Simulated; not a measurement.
Computed results, one entry a study.

```
(GaAs)3(CdS)1 [001] superlattice, started as zinc blende: phonons and vibrationa
1.0
     2.87894    2.87894    0.00000
    -2.90703    2.90703    0.00000
     0.00000    0.00000   11.68631
As Cd Ga S
3 1 3 1
Direct
  0.50000 0.00000 0.12544
  0.00000 0.50000 0.36980
  0.50000 0.00000 0.61268
  0.50000 0.50000 0.74745
  0.00000 0.00000 0.00678
  0.50000 0.50000 0.24930
  0.00000 0.00000 0.49444
  0.00000 0.50000 0.89412
# method: DFT PBE, scalar-relativistic, plane waves, PAW
# program: unnamed code
# settings of one run: cutoff 420 eV, 12×12×4 k-mesh, Methfessel-Paxton occupations, smearing width 0.2 eV
# cost: 4 runs, 15 min in all on 8 threads of Arm Neoverse V2, shared host (the runs of this entry)
# notes: The structure was built from a prototype and need not be the compound’s stable phase. With no gap, or one that is small against the smearing, the frequencies hang on the k mesh and the smearing, most of all near Kohn anomalies. A semilocal functional can close a gap that the real compound would have, so the metallic treatment may be an artefact of the level. The starting cell was built on a prototype and not taken from a measurement, so the phase need not exist. These are harmonic frequencies at zero temperature: anharmonic shifts, linewidths and thermal expansion are left out.
# space group after relaxation (within 0.01 Å): Pmm2
# volume per atom: 24.5 Å³
# electronic character: no gap on this mesh
# highest optical mode at the zone centre (no LO-TO term): 281 cm⁻¹
# lowest optical zone-centre mode: 43.4 cm⁻¹
# imaginary modes at Γ (the only wavevector solved): none
```

[Logs are printed without paths, hosts, clocks, repeated set-up lines and the standing remarks that a program may print on its own settings, such as how far it seeks lower states.]

[Hosts, paths, dates, database ids (printed as entryN), source tags and the programs' standing remarks are cut or masked in the printed files.]
